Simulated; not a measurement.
# Screened interactions in NbTe2 (1H sheet), part 2 of 2

Wanted: the parameters of a Hubbard-Kanamori model for NbTe2 (1H sheet).

Non-magnetic PBE, then constrained RPA, plane waves, PAW.

So far. Step 3 (Constrained RPA: Nb d + anion p, bands v7 to c4, 6×6×1 …): On the Nb d shell, screening brings the on-site interaction from 12.0 eV down to U = 5.84 eV.

**3. Constrained RPA: Nb d + anion p, bands v7 to c4, 6×6×1 mesh, medium accuracy (continued)**

Level of this step: constrained RPA on PBE, plane waves, PAW.

Kanamori averages over each shell's functions. Crpa shells, by row:

| site | element | shell | orbitals | U (eV) | U' (eV) | J (eV) | bare V (eV) | bare V' (eV) | bare J (eV) | bound on U (eV) |
| --- | --- | --- | --- | --- | --- | --- | --- | --- | --- | --- |
| 1 | Nb | 4D | 5 | 5.842 | 5.185 | 0.3393 | 12.01 | 11.14 | 0.4497 | 0.015 |
| 2 | Te | 5P | 3 | 5.174 | 4.496 | 0.3563 | 9.571 | 8.499 | 0.5634 | 0.01606 |
| 3 | Te | 5P | 3 | 5.174 | 4.496 | 0.3563 | 9.571 | 8.499 | 0.5634 | 0.01606 |

Density-density elements U_iijj, eV. U matrix, by row:

| orbital | Nb1 dz2 | Nb1 dxz | Nb1 dyz | Nb1 dx2-y2 | Nb1 dxy | Te2 pz | Te2 px | Te2 py | Te3 pz | Te3 px | Te3 py |
| --- | --- | --- | --- | --- | --- | --- | --- | --- | --- | --- | --- |
| Nb1 dz2 | 5.725 | 5.311 | 5.311 | 5.031 | 5.031 | 2.707 | 2.668 | 2.784 | 2.707 | 2.668 | 2.784 |
| Nb1 dxz | 5.311 | 5.995 | 5.259 | 5.162 | 5.154 | 2.673 | 2.635 | 2.763 | 2.673 | 2.635 | 2.763 |
| Nb1 dyz | 5.311 | 5.259 | 5.995 | 5.154 | 5.162 | 2.742 | 2.715 | 2.796 | 2.742 | 2.715 | 2.796 |
| Nb1 dx2-y2 | 5.031 | 5.162 | 5.154 | 5.746 | 5.276 | 2.708 | 2.653 | 2.732 | 2.708 | 2.653 | 2.732 |
| Nb1 dxy | 5.031 | 5.154 | 5.162 | 5.276 | 5.746 | 2.673 | 2.615 | 2.691 | 2.673 | 2.615 | 2.691 |
| Te2 pz | 2.707 | 2.673 | 2.742 | 2.708 | 2.673 | 5.13 | 4.496 | 4.496 | 2.499 | 2.386 | 2.386 |
| Te2 px | 2.668 | 2.635 | 2.715 | 2.653 | 2.615 | 4.496 | 5.196 | 4.497 | 2.386 | 2.308 | 2.295 |
| Te2 py | 2.784 | 2.763 | 2.796 | 2.732 | 2.691 | 4.496 | 4.497 | 5.196 | 2.386 | 2.295 | 2.308 |
| Te3 pz | 2.707 | 2.673 | 2.742 | 2.708 | 2.673 | 2.499 | 2.386 | 2.386 | 5.13 | 4.496 | 4.496 |
| Te3 px | 2.668 | 2.635 | 2.715 | 2.653 | 2.615 | 2.386 | 2.308 | 2.295 | 4.496 | 5.196 | 4.497 |
| Te3 py | 2.784 | 2.763 | 2.796 | 2.732 | 2.691 | 2.386 | 2.295 | 2.308 | 4.496 | 4.497 | 5.196 |

Exchange elements U_ijji, eV. J matrix, by row:

| orbital | Nb1 dz2 | Nb1 dxz | Nb1 dyz | Nb1 dx2-y2 | Nb1 dxy | Te2 pz | Te2 px | Te2 py | Te3 pz | Te3 px | Te3 py |
| --- | --- | --- | --- | --- | --- | --- | --- | --- | --- | --- | --- |
| Nb1 dz2 | - | 0.263 | 0.263 | 0.414 | 0.414 | 0.036 | 0.02 | 0.047 | 0.036 | 0.02 | 0.047 |
| Nb1 dxz | 0.263 | - | 0.368 | 0.363 | 0.356 | 0.026 | 0.017 | 0.045 | 0.026 | 0.017 | 0.045 |
| Nb1 dyz | 0.263 | 0.368 | - | 0.356 | 0.363 | 0.044 | 0.043 | 0.045 | 0.044 | 0.043 | 0.045 |
| Nb1 dx2-y2 | 0.414 | 0.363 | 0.356 | - | 0.235 | 0.038 | 0.028 | 0.03 | 0.038 | 0.028 | 0.03 |
| Nb1 dxy | 0.414 | 0.356 | 0.363 | 0.235 | - | 0.038 | 0.017 | 0.026 | 0.038 | 0.017 | 0.026 |
| Te2 pz | 0.036 | 0.026 | 0.044 | 0.038 | 0.038 | - | 0.36 | 0.36 | 0.028 | 0.017 | 0.017 |
| Te2 px | 0.02 | 0.017 | 0.043 | 0.028 | 0.017 | 0.36 | - | 0.35 | 0.017 | 0.009 | 0.003 |
| Te2 py | 0.047 | 0.045 | 0.045 | 0.03 | 0.026 | 0.36 | 0.35 | - | 0.017 | 0.003 | 0.009 |
| Te3 pz | 0.036 | 0.026 | 0.044 | 0.038 | 0.038 | 0.028 | 0.017 | 0.017 | - | 0.36 | 0.36 |
| Te3 px | 0.02 | 0.017 | 0.043 | 0.028 | 0.017 | 0.017 | 0.009 | 0.003 | 0.36 | - | 0.35 |
| Te3 py | 0.047 | 0.045 | 0.045 | 0.03 | 0.026 | 0.017 | 0.003 | 0.009 | 0.36 | 0.35 | - |

Projected local orbitals of the target window. Electronic bands along the path, in eV, zero at the Fermi level; # counts the bands kept:

| point | #3 | #4 | #5 | #6 | #7 | #8 | #9 | #10 |
| --- | --- | --- | --- | --- | --- | --- | --- | --- |
| Γ | -1.35 | -1.35 | -0.51 | -0.51 | 0.19 | 2.89 | 2.89 | 3.14 |
| halfway | -2.52 | -1.34 | -1.00 | -0.84 | -0.24 | 1.92 | 2.29 | 2.53 |
| M | -3.00 | -1.93 | -1.32 | -0.38 | -0.37 | 1.95 | 2.30 | 3.42 |
| halfway | -2.93 | -2.29 | -1.90 | -1.33 | 0.16 | 1.90 | 2.47 | 2.89 |
| K | -3.35 | -2.72 | -2.54 | -1.43 | 0.44 | 1.56 | 2.46 | 2.92 |
| halfway | -2.61 | -2.08 | -1.23 | -0.70 | -0.14 | 1.72 | 2.21 | 2.33 |
| Γ | -1.35 | -1.35 | -0.51 | -0.51 | 0.19 | 2.89 | 2.89 | 3.14 |

The same for Kohn-Sham, solved directly:

| point | #3 | #4 | #5 | #6 | #7 | #8 | #9 | #10 |
| --- | --- | --- | --- | --- | --- | --- | --- | --- |
| Γ | -1.35 | -1.35 | -0.51 | -0.51 | 0.19 | 2.89 | 2.89 | 3.14 |
| M | -3.00 | -1.93 | -1.32 | -0.38 | -0.37 | 1.95 | 2.30 | 3.42 |
| K | -3.35 | -2.72 | -2.54 | -1.43 | 0.44 | 1.56 | 2.46 | 2.92 |
| Γ | -1.35 | -1.35 | -0.51 | -0.51 | 0.19 | 2.89 | 2.89 | 3.14 |

Onsite levels, by row:

| orbital | level less Fermi level (eV) |
| --- | --- |
| Nb1 dz2 | 0.1484 |
| Nb1 dxz | 0.8415 |
| Nb1 dyz | 0.8415 |
| Nb1 dx2-y2 | 0.2986 |
| Nb1 dxy | 0.2986 |
| Te2 pz | -1.235 |
| Te2 px | -0.938 |
| Te2 py | -0.938 |
| Te3 pz | -1.235 |
| Te3 px | -0.938 |
| Te3 py | -0.938 |

Largest distinct elements between sites. Hoppings, by row:

| from | to | cell | distance (Å) | t (eV) |
| --- | --- | --- | --- | --- |
| Nb1 dxz | Te3 px | -1 -1 0 | 2.818 | -1.195 |
| Te2 pz | Te3 pz | 0 0 0 | 3.685 | 1.052 |
| Te2 py | Te2 py | 0 1 0 | 3.693 | 0.9017 |
| Te3 pz | Nb1 dxz | 1 1 0 | 2.818 | 0.818 |
| Nb1 dyz | Te3 py | 0 -1 0 | 2.818 | -0.7873 |
| Nb1 dxy | Te2 py | -1 -1 0 | 2.818 | -0.7805 |
| Te2 pz | Nb1 dyz | 0 1 0 | 2.818 | 0.7084 |
| Te2 px | Nb1 dyz | 0 0 0 | 2.818 | 0.7066 |
| Nb1 dx2-y2 | Te2 px | 0 -1 0 | 2.818 | 0.6786 |
| Te2 px | Te2 px | -1 -1 0 | 3.693 | 0.6621 |
| Te2 px | Nb1 dz2 | 1 1 0 | 2.818 | 0.5571 |
| Nb1 dx2-y2 | Te3 pz | -1 -1 0 | 2.818 | -0.5317 |

**4. Results**

```json
{
 "Nb d + anion p": "U 5.84 eV, U′ 5.18 eV, J 0.34 eV, bare V 12.0 eV",
 "method": "constrained RPA on non-magnetic PBE, 6×6×1 mesh, static; search for lower states off"
}
```

**Reading.** For Nb d + anion p, screening cuts the on-site interaction from 12.01 eV to 5.84 eV (49 %), while J goes only from 0.45 eV to 0.34 eV: the monopole is screened far more than the multipoles. U − 2J differs from U′ by −0.02 eV, so the Kanamori relation holds well. The parent state is non-magnetic and the interaction static (zero frequency); U depends on the window and the orbitals, so it belongs to this model alone. The bands cross the Fermi level under this constraint, which need not be the crystal's state: magnetic order, correlation or a lattice distortion may open a gap. A window that holds the anion p bands defines a model with explicit ligands; its U belongs to that model and is not the U of DFT+U.

Measured cost of this study's runs, whether or not they are used above (PBE, NbTe2, 3 atoms, k-mesh 6×6×1, cutoff 420 eV), all on 4 threads of Arm Neoverse V1, shared host:

| run | screening k-mesh | wall time |
| --- | --- | --- |
| SCF and bands | – | 21 s |
| SCF and constrained RPA | 6×6×1 | 22 min |

[Paths, hosts, dates, memory and timing lines, banners, echoed tables and standing remarks are left out of the program output.]

[Logs are printed without paths, hosts, clocks, repeated set-up lines and the standing remarks that a program may print on its own settings, such as how far it seeks lower states.]

[Runs of the session that timed out or met a known fault of the program may be left out.]

[Hosts, paths, dates, database ids (printed as entryN), source tags and the programs' standing remarks are cut or masked in the printed files.]
